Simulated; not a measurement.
# The 1T-SnBr2 monolayer between two gates

Aim: charge, voltage and capacitance of the 1T-SnBr2 monolayer in a field-effect set-up.

Method: plane-wave DFT, PBE-D3(BJ), built-in PAW.

## Step 1: Set-up

The cell holds 3 atoms: 2 Br and 1 Sn. Cell: a = 3.534 Å, b = 3.534 Å, c = 37.027 Å, α = 90.0°, β = 90.0°, γ = 120.0°. Vacuum lies along c.

## Step 2: Relaxation

The starting cell is a guess, so the in-plane lattice and the atoms are relaxed first, with the slab cut off from its images along the normal.

Contents of input.yaml:

```yaml
crystal:
  lattice:
    - [3.534353, 0.0, 0.0]
    - [-1.7671765, 3.0608394839, 0.0]
    - [0.0, 0.0, 37.026718713]
  atoms:
    - { symbol: Br, position: [0.6666666667, 0.3333333333, 0.4591279106] }
    - { symbol: Sn, position: [0.0, 0.0, 0.5] }
    - { symbol: Br, position: [0.3333333333, 0.6666666667, 0.5408720894] }
  periodic: [true, true, false]
kpoints:
  mp_grid: { grid: [12, 12, 1] }
hamiltonian:
  xc: pbe
  dispersion: d3bj
scf:
  occupations: { method: fermi_dirac, width: 0.05 }
  convergence: { dr2_threshold: 1.0e-09 }
relax:
  f_tol: 0.004
  max_steps: 90
  cell: {}
output:
  write_potential: true
  write_density: true
  volumetric_format: npy
```

On the command line:

```bash
$ dft run input.yaml --threads 4 --pin off --max-ram 6144MiB --backend cpu --events-out ev --progress --plain --runs-dir out
```

Numbers of over 12 decimals in the logs are rounded to 6 here.

Output:

```text
Warning: relax.cell: scf.convergence.dr2_threshold = 1e-9 eV is looser than the 1.76787349071e-10 eV advised for a relaxation that steers and ends on the stress (1e-10 eV for each atom of the cell: 3, times the square of relax.cell.stress_2d_tol = 0.05 N/m over 13.0 Å (the atoms' height at the walk's start and 5 Å past either face), 3.838e-2 GPa, over a crystal's default 0.05). What an SCF threshold leaves in a stress goes as its square root, and in the free energy as the threshold itself, and one threshold admits the most on a small cell: [figures from the program's tests cut] Set scf.convergence.dr2_threshold to 1.76787349071e-10 eV or tighter. [rest of the remark cut]
Engine: dft, aarch64-unknown-linux-gnu
Pseudopotentials: kind: paw
Pseudopotential: Br, paw, valence charge 7, recommended cutoff 420 eV (normal), Br.paw
Pseudopotential: Sn, paw, valence charge 14, recommended cutoff 420 eV (normal), Sn.paw
Functional definition: PBE
  parameter kappa = 0.804
  parameter beta = 0.066725
  exchange = pbe_x(kappa = kappa, mu = beta*pi^2/3)
  correlation = pbe_c(beta = beta)
Crystal: 3 atoms, lattice volume = 400.558 Å³
Basis set: ecut = 420 eV, 7749 PW (Γ), exchange–correlation on 48×48×500 points (8 copies of the dense FFT grid, shifted against one another)
Bands: 18, of which v1, the nominal top of the filled ones, is band 14 counted from 1 (13 counted from 0)
Symmetry: 12 space group operations
Space group: P-3m1 (ITA 164), of the structure as read, at distance tolerance 7.4e-5 Å
k-points: 19 of 144
Non-local potential: Br, projectors of the file, l = 0: 2, l = 1: 2, l = 2: 2
Non-local potential: Sn, projectors of the file, l = 0: 2, l = 1: 2, l = 2: 2, l = 3: 2
PAW form: soft (Blöchl's): semilocal exchange-correlation on the pseudo side does not see the compensation charge
PAW one-centre angular grid: Br, 110 points (default); XC on 64 Gauss nodes
PAW one-centre angular grid: Sn, 590 points (default); XC on 64 Gauss nodes
Initial density: superposition of atomic densities (neutral atoms: chi_scale 0, normalization atom), corrected by the library's trained network
Initial wavefunctions: pseudopotential atomic-orbital guess
Functional: x = pbe(κ = 0.804, μ = 0.219515), c = pbe(β = 0.066725)
SCF iter   1: F=—  HF=-11589.462739 eV  |F-HF|=—  |Δ(HF+E_count)|=         —  Δρ=1.92e-3  dr2=3.86e-2  ethr=1.77e-3  ⟨swp⟩=17.7  Hψ=3794  notcnv=0
preconditioner: auto → Resta (q_TF=auto, 1.751 Å⁻¹)  ε∞=1.6  [insulator: Δε(μ)=0.914 eV  Ē_g=8.898 eV  σ=0.050 eV  W_gap=1.00  n_scr=20 (ndim 8)  ℏωp=6.9 eV  f_vac=0.807  D(μ)=0.00/eV (n_scr^D=0)  ε∞_Penn≈1.6  vacuum switching on, ρ_ref=5.7e-3 e/Å³]
SCF iter   2: F=—  HF=-11589.454973 eV  |F-HF|=—  |Δ(HF+E_count)|=   7.77e-3  Δρ=1.08e-3  dr2=3.53e-3  ethr=1.38e-4  ⟨swp⟩=4.5  Hψ=1051  notcnv=0
SCF iter   3: F=—  HF=-11589.455219 eV  |F-HF|=—  |Δ(HF+E_count)|=   2.46e-4  Δρ=5.42e-4  dr2=9.04e-4  ethr=1.26e-5  ⟨swp⟩=3.6  Hψ=740  notcnv=0
SCF iter   4: F=—  HF=-11589.455462 eV  |F-HF|=—  |Δ(HF+E_count)|=   2.43e-4  Δρ=7.15e-5  dr2=4.42e-5  ethr=3.23e-6  ⟨swp⟩=3.3  Hψ=626  notcnv=0
SCF iter   5: F=—  HF=-11589.455476 eV  |F-HF|=—  |Δ(HF+E_count)|=   1.35e-5  Δρ=2.01e-5  dr2=1.28e-6  ethr=1.58e-7  ⟨swp⟩=3.3  Hψ=753  notcnv=0
SCF iter   6: F=—  HF=-11589.455465 eV  |F-HF|=—  |Δ(HF+E_count)|=   1.05e-5  Δρ=2.34e-6  dr2=3.05e-8  ethr=4.56e-9  ⟨swp⟩=3.4  Hψ=775  notcnv=0
SCF iter   7: F=-11589.455465 eV  HF=-11589.455465 eV  |F-HF|=3.40e-10  |Δ(HF+E_count)|=   1.61e-9  Δρ=5.94e-7  dr2=9.20e-10  ethr=3.57e-12  ⟨swp⟩=11.7  Hψ=3632  notcnv=0
SCF 1 converged in 7 iterations: F = -11589.455465 eV  dr2 = 9.20e-10
  greatest PAW one-centre occupation: 0.994 electrons in one spin orbital (limit 2), on the Sn atom at site 1 (counted from 0), in its partial waves of l = 2
relax step   1: F+E_penalty+E_count = -11589.45546539 eV  Δ(F+E_penalty+E_count) = +0.000e0 eV  max|allowed force component| = 5.592e0 eV/Å  Δτ_max = 0.0000 Å  P = +28.456 N/m  Ω = 400.558 Å³  fix = [c, alpha, beta]  reactions: c +0.000 N/m  (7 SCF iters, accepted)
Crystal: 3 atoms, lattice volume = 411.179 Å³
Basis set: ecut = 420 eV, 7917 PW (Γ), exchange–correlation on 48×48×500 points (8 copies of the dense FFT grid, shifted against one another)
Initial density: handed on by an earlier stage of this run
Initial wavefunctions: those handed on with the density
iter 1 solved again at ethr=4.47e-4 eV; its pass at ethr=3.10e-3 eV (dr2=1.25e-1 eV) is discarded
SCF iter   1: F=—  HF=-11591.569451 eV  |F-HF|=—  |Δ(HF+E_count)|=         —  Δρ=2.96e-3  dr2=1.23e-1  ethr=4.47e-4  ⟨swp⟩=2.1  Hψ=2955  notcnv=0
preconditioner: auto → Resta (q_TF=auto, 1.743 Å⁻¹)  ε∞=1.5  [insulator: Δε(μ)=1.831 eV  Ē_g=10.701 eV  σ=0.050 eV  W_gap=1.00  n_scr=20 (ndim 8)  ℏωp=7.7 eV  f_vac=0.796  D(μ)=0.00/eV (n_scr^D=0)  ε∞_Penn≈1.5  vacuum switching on, ρ_ref=8.3e-3 e/Å³]
SCF iter   2: F=—  HF=-11591.546699 eV  |F-HF|=—  |Δ(HF+E_count)|=   2.28e-2  Δρ=1.27e-3  dr2=2.25e-2  ethr=4.39e-4  ⟨swp⟩=3.8  Hψ=680  notcnv=0
SCF iter   3: F=—  HF=-11591.542321 eV  |F-HF|=—  |Δ(HF+E_count)|=   4.38e-3  Δρ=7.15e-4  dr2=1.35e-3  ethr=8.05e-5  ⟨swp⟩=2.6  Hψ=689  notcnv=0
SCF iter   4: F=—  HF=-11591.542811 eV  |F-HF|=—  |Δ(HF+E_count)|=   4.91e-4  Δρ=1.35e-4  dr2=8.17e-5  ethr=4.82e-6  ⟨swp⟩=2.9  Hψ=728  notcnv=0
SCF iter   5: F=—  HF=-11591.542806 eV  |F-HF|=—  |Δ(HF+E_count)|=   5.02e-6  Δρ=3.32e-5  dr2=3.99e-6  ethr=2.92e-7  ⟨swp⟩=3.1  Hψ=749  notcnv=0
SCF iter   6: F=—  HF=-11591.542815 eV  |F-HF|=—  |Δ(HF+E_count)|=   8.33e-6  Δρ=5.18e-6  dr2=1.49e-7  ethr=1.43e-8  ⟨swp⟩=3.3  Hψ=712  notcnv=0
SCF iter   7: F=—  HF=-11591.542799 eV  |F-HF|=—  |Δ(HF+E_count)|=   1.60e-5  Δρ=1.22e-6  dr2=4.50e-9  ethr=5.31e-10  ⟨swp⟩=3.5  Hψ=792  notcnv=0
SCF iter   8: F=-11591.542799 eV  HF=-11591.542799 eV  |F-HF|=5.28e-11  |Δ(HF+E_count)|=   4.81e-9  Δρ=2.63e-7  dr2=2.75e-10  ethr=3.57e-12  ⟨swp⟩=13.1  Hψ=3099  notcnv=0
SCF 2 converged in 8 iterations: F = -11591.542799 eV  dr2 = 2.75e-10
  greatest PAW one-centre occupation: 0.993 electrons in one spin orbital (limit 2), on the Sn atom at site 1 (counted from 0), in its partial waves of l = 2
relax step   2: F+E_penalty+E_count = -11591.54279870 eV  Δ(F+E_penalty+E_count) = -2.087e0 eV  max|allowed force component| = 3.138e0 eV/Å  Δτ_max = 0.1952 Å  P = +16.618 N/m  Ω = 411.179 Å³  energy of the carried Pulay correction = -6.922e-4 eV  fix = [c, alpha, beta]  reactions: c +0.000 N/m  (8 SCF iters, accepted)
Crystal: 3 atoms, lattice volume = 441.112 Å³
[...]
[... from here on, the SCF cycles and remarks between the steps are left out ...]
relax step   4: F+E_penalty+E_count = -11593.17816679 eV  Δ(F+E_penalty+E_count) = -3.425e-1 eV  max|allowed force component| = 2.080e-1 eV/Å  Δτ_max = 0.0075 Å  P = +3.358 N/m  Ω = 483.013 Å³  energy of the carried Pulay correction = -4.939e-3 eV  fix = [c, alpha, beta]  reactions: c +0.000 N/m  (8 SCF iters, accepted)
relax step   5: F+E_penalty+E_count = -11593.33322992 eV  Δ(F+E_penalty+E_count) = -1.551e-1 eV  max|allowed force component| = 3.731e-2 eV/Å  Δτ_max = 0.0479 Å  P = +1.176 N/m  Ω = 526.943 Å³  energy of the carried Pulay correction = -7.216e-3 eV  fix = [c, alpha, beta]  reactions: c +0.000 N/m  (8 SCF iters, accepted)
relax step   6: F+E_penalty+E_count = -11593.37109853 eV  Δ(F+E_penalty+E_count) = -3.787e-2 eV  max|allowed force component| = 9.881e-2 eV/Å  Δτ_max = 0.0622 Å  P = -0.157 N/m  Ω = 563.343 Å³  energy of the carried Pulay correction = -8.949e-3 eV  fix = [c, alpha, beta]  reactions: c -0.000 N/m  (8 SCF iters, accepted)
relax step   7: F+E_penalty+E_count = -11593.37268936 eV  Δ(F+E_penalty+E_count) = -1.591e-3 eV  max|allowed force component| = 5.987e-2 eV/Å  Δτ_max = 0.0134 Å  P = -0.123 N/m  Ω = 565.235 Å³  energy of the carried Pulay correction = -9.035e-3 eV  fix = [c, alpha, beta]  reactions: c -0.000 N/m  (7 SCF iters, accepted)
relax step   8: F+E_penalty+E_count = -11593.37354606 eV  Δ(F+E_penalty+E_count) = -8.567e-4 eV  max|allowed force component| = 3.404e-3 eV/Å  Δτ_max = 0.0145 Å  P = +0.004 N/m  Ω = 565.679 Å³  energy of the carried Pulay correction = -9.056e-3 eV  fix = [c, alpha, beta]  reactions: c +0.000 N/m  (6 SCF iters, accepted)
relax step   9: F+E_penalty+E_count = -11593.40845156 eV  Δ(F+E_penalty+E_count) = -3.491e-2 eV  max|allowed force component| = 5.538e-3 eV/Å  Δτ_max = 0.0000 Å  P = +0.518 N/m  Ω = 565.679 Å³  fix = [c, alpha, beta]  reactions: c +0.000 N/m  stress off target by 5.18e-1 N/m on what of the cell is left free  SCF on the basis re-selected at this cell (its energy is not comparable with the rows above)  (6 SCF iters)
relax step  10: F+E_penalty+E_count = -11593.41842319 eV  Δ(F+E_penalty+E_count) = -9.972e-3 eV  max|allowed force component| = 2.718e-3 eV/Å  Δτ_max = 0.0365 Å  P = +0.193 N/m  Ω = 582.499 Å³  energy of the carried Pulay correction = -3.194e-4 eV  fix = [c, alpha, beta]  reactions: c +0.000 N/m  (7 SCF iters, accepted)
relax step  11: F+E_penalty+E_count = -11593.42005241 eV  Δ(F+E_penalty+E_count) = -1.629e-3 eV  max|allowed force component| = 1.063e-3 eV/Å  Δτ_max = 0.0227 Å  P = +0.007 N/m  Ω = 592.960 Å³  energy of the carried Pulay correction = -5.222e-4 eV  fix = [c, alpha, beta]  reactions: c +0.000 N/m  (7 SCF iters, accepted)
iter 1 solved again at ethr=2.10e-6 eV; its pass at ethr=3.10e-3 eV (dr2=5.88e-4 eV) is discarded
SCF iter   1: F=—  HF=-11593.420671 eV  |F-HF|=—  |Δ(HF+E_count)|=         —  Δρ=1.44e-5  dr2=2.02e-7  ethr=2.10e-6  ⟨swp⟩=4.6  Hψ=4206  notcnv=0
eigensolver tolerance schedule: the retry pair's looser diagonalisation over-reported the residual by 2916.58 of it (diagonalisation noise at an unbounded share of the residual, at the tolerance the schedule requests for it); recorded, not acted on — ethr = c·dr2/N_el stays at c = 1.0e-1
preconditioner: auto → Resta (q_TF=auto, 1.640 Å⁻¹)  ε∞=1.5  [insulator: Δε(μ)=2.271 eV  Ē_g=9.480 eV  σ=0.050 eV  W_gap=1.00  n_scr=18 (ndim 8)  ℏωp=6.5 eV  f_vac=0.803  D(μ)=0.00/eV (n_scr^D=0)  ε∞_Penn≈1.5  vacuum switching on, ρ_ref=6.5e-3 e/Å³]
SCF iter   2: F=—  HF=-11593.420534 eV  |F-HF|=—  |Δ(HF+E_count)|=   1.37e-4  Δρ=6.72e-6  dr2=4.64e-8  ethr=7.20e-10  ⟨swp⟩=4.4  Hψ=1066  notcnv=0
SCF iter   3: F=—  HF=-11593.420534 eV  |F-HF|=—  |Δ(HF+E_count)|=   1.83e-7  Δρ=2.21e-6  dr2=4.87e-9  ethr=1.66e-10  ⟨swp⟩=2.7  Hψ=649  notcnv=0
SCF iter   4: F=—  HF=-11593.420534 eV  |F-HF|=—  |Δ(HF+E_count)|=   2.80e-8  Δρ=2.99e-7  dr2=1.58e-9  ethr=3.57e-12  ⟨swp⟩=16.5  Hψ=3023  notcnv=0
SCF iter   5: F=-11593.420534 eV  HF=-11593.420534 eV  |F-HF|=6.00e-11  |Δ(HF+E_count)|=  2.58e-10  Δρ=8.93e-8  dr2=1.78e-11  ethr=3.57e-12  ⟨swp⟩=9.0  Hψ=1955  notcnv=0
SCF 12 converged in 5 iterations: F = -11593.420534 eV  dr2 = 1.78e-11
relax step  12: F+E_penalty+E_count = -11593.42053388 eV  Δ(F+E_penalty+E_count) = -4.815e-4 eV  max|allowed force component| = 1.190e-3 eV/Å  Δτ_max = 0.0000 Å  P = +0.005 N/m  Ω = 592.960 Å³  fix = [c, alpha, beta]  reactions: c +0.000 N/m  stress off target by 5.17e-3 N/m on what of the cell is left free  SCF on the basis re-selected at this cell (its energy is not comparable with the rows above)  (5 SCF iters)
basis re-selected at this cell: Δ(F+E_penalty+E_count) = -4.815e-4 eV, ΔP = -0.002 N/m vs the last step (what re-selecting the basis moved, of the pressure what is left beyond the Pulay correction that the steps carried, after the strain that the cell walked since its last selection, with what the two solves' SCF thresholds leave and, on support functions, any second-order correction that the steps lacked; it is no m [...]
WARN: The output density's exchange-correlation potential varies sharply where the density is thin. Do not read a vacuum level from v_tot or v_xc, or from such a field of the output density. On a cell that repeats whose density bears no net charge and no dipole along the vacuum's axis use v_es (v_loc + v_h of the components); under efield.dipole_correction with no amplitude use v_es + v_field, which holds any externa [...]
SCF converged after 5 iterations
Free energy (F): -11593.420534 eV
Harris-Foulkes:  -11593.420534 eV  (|F-HF|=6.00e-11)
Internal energy: -11593.420534 eV  (E = F + TS)
E sigma→0 (E₀):  -11593.420534 eV
Fermi energy:    -5.254353 eV
--- Per-component energies (eV) ---
  E_band       = -476.534324
  E_kinetic    = 449.476574
  E_local      = -35873.375953  (includes V_loc(G=0)·N_el)
  E_nonlocal   = 107.183000
  E_hartree    = 17755.912792
  E_xc         = -911.468810
  E_vxc        = -302.307425  (∫ρ·V_xc dr)
  E_paw        = -8624.078958  (= ΣΔE_a)
  E_vpaw       = -369.336222  (= ΣTr[D̂ρ^β])
  E_aug_tail   = -0.000001  (compensation charges beyond the density's cutoff)
  E_ewald      = 15503.446979
  E_disp       = -0.516158  (pairwise vdW)
  E_smearing   = -0.000000  (= −TS)
  E_closure    = 0.000000  (closes the sum)
  Σ components = -11593.420534   (vs F -11593.420534, Δ=0.00e0)
--- Forces (eV/Å), atoms counted from 1 ---
  atom   1  Br     0.00000000     0.00000000     0.00119033
  atom   2  Sn    -0.00000000     0.00000000     0.00000000
  atom   3  Br     0.00000000    -0.00000000    -0.00119033
  max |Σ_I F_I| component: 5.26e-31 eV/Å
--- 2D stress c σ (N/m, compression-positive) ---
        0.005171      -0.000000       0.000000
       -0.000000       0.005171      -0.000000
        0.000000      -0.000000       0.000000
  P = ½ c Tr σ = 0.0052 N/m
--- Band table (eV; the first three rows and the last of 19) ---
  k-point 0: bands = [... 10 lower, -8.0314, -7.9001, -7.9001, -6.9167, -4.2067, -2.7163, -2.7163, -0.5311]
  k-point 1: bands = [... 10 lower, -8.1137, -8.0099, -7.8605, -6.7632, -3.9971, -2.8296, -2.6573, -0.4021]
  k-point 2: bands = [... 10 lower, -8.3140, -8.0736, -7.8437, -6.5659, -3.6110, -2.8904, -2.5122, -0.2256]
  k-point 18: bands = [... 10 lower, -9.2358, -8.0817, -8.0817, -6.4779, -2.5334, -2.5334, -1.8449, 1.2782]
--- Relaxed structure (10 steps of the walk, 10 accepted, 2 SCFs on fresh bases) ---
  F+E_penalty+E_count = -11593.42053388 eV   max|allowed force component| = 1.190e-3 eV/Å   (the final SCF, on the basis selected at the relaxed cell)
  cell:  # Å, volume = 592.9596 Å³
    - [4.300210, 0.0, 0]
    - [-2.150105, 3.724091, 0]
    - [0, 0, 37.026718713]
  atoms:
    - { symbol: Br, position: [0.666667, 0.333333, 0.454123] }
    - { symbol: Sn, position: [0, 0, 0.500000] }
    - { symbol: Br, position: [0.333333, 0.666667, 0.545877] }
```

Wall time 36 s (4 threads of Arm Neoverse V1, shared host); peak memory 0.9 GiB; 2.3 min of CPU time.

Relaxation path:

```csv
step,energy less that of the first step (eV),largest force component (eV/Å),volume (Å³)
1,0.0000,5.5915,400.56
2,-2.0873,3.1384,411.18
3,-3.3802,0.7768,441.11
4,-3.7227,0.2080,483.01
5,-3.8778,0.0373,526.94
6,-3.9156,0.0988,563.34
7,-3.9172,0.0599,565.24
8,-3.9181,0.0034,565.68
9*,-3.9530,0.0055,565.68
10,-3.9630,0.0027,582.50
11,-3.9646,0.0011,592.96
12*,-3.9651,0.0012,592.96
```

Relaxation steps marked * repeat the geometry before them on a plane-wave basis chosen anew for their cell, so energy and pressure can jump there.

Forces are held to the 12 operations that the run works with; a distortion that breaks them can't arise in this run.

```csv
cell as run,before,after,change
a (Å),3.534,4.300,+21.7 %
b (Å),3.534,4.300,+21.7 %
```

The atoms that moved most (Å, along periodic axes as changes of fractional coordinates times the final cell, across vacuum about the mean position):

```csv
atom,dx,dy,dz,length
Br3,0.000,0.000,0.185,0.185
Br1,0.000,0.000,-0.185,0.185
```

The relaxed structure:

```xyz
3
Lattice="4.3002 0.0000 0.0000 -2.1501 3.7241 0.0000 0.0000 0.0000 37.0267" Properties=species:S:1:pos:R:3
Br    2.1501    1.2414   16.8147
Sn    0.0000    0.0000   18.5134
Br    0.0000    2.4827   20.2120
```

This step gave:

| Item | Value |
| --- | --- |
| gap on the k-mesh | 2.271 eV |

The lattice constant a goes from 3.534 to 4.300 Å.

(Continued in part 2 of 3.)

[Logs are printed without paths, hosts, clocks, repeated set-up lines and the standing remarks that a program may print on its own settings, such as how far it seeks lower states.]

[Hosts, paths, dates, database ids (printed as entryN), source tags and the programs' standing remarks are cut or masked in the printed files.]

[Maps of the electrostatic potential energy from the program leave out the sawtooth potential of an applied field or a dipole correction, so their vacuum need not be flat; planar profiles and work functions include it.]
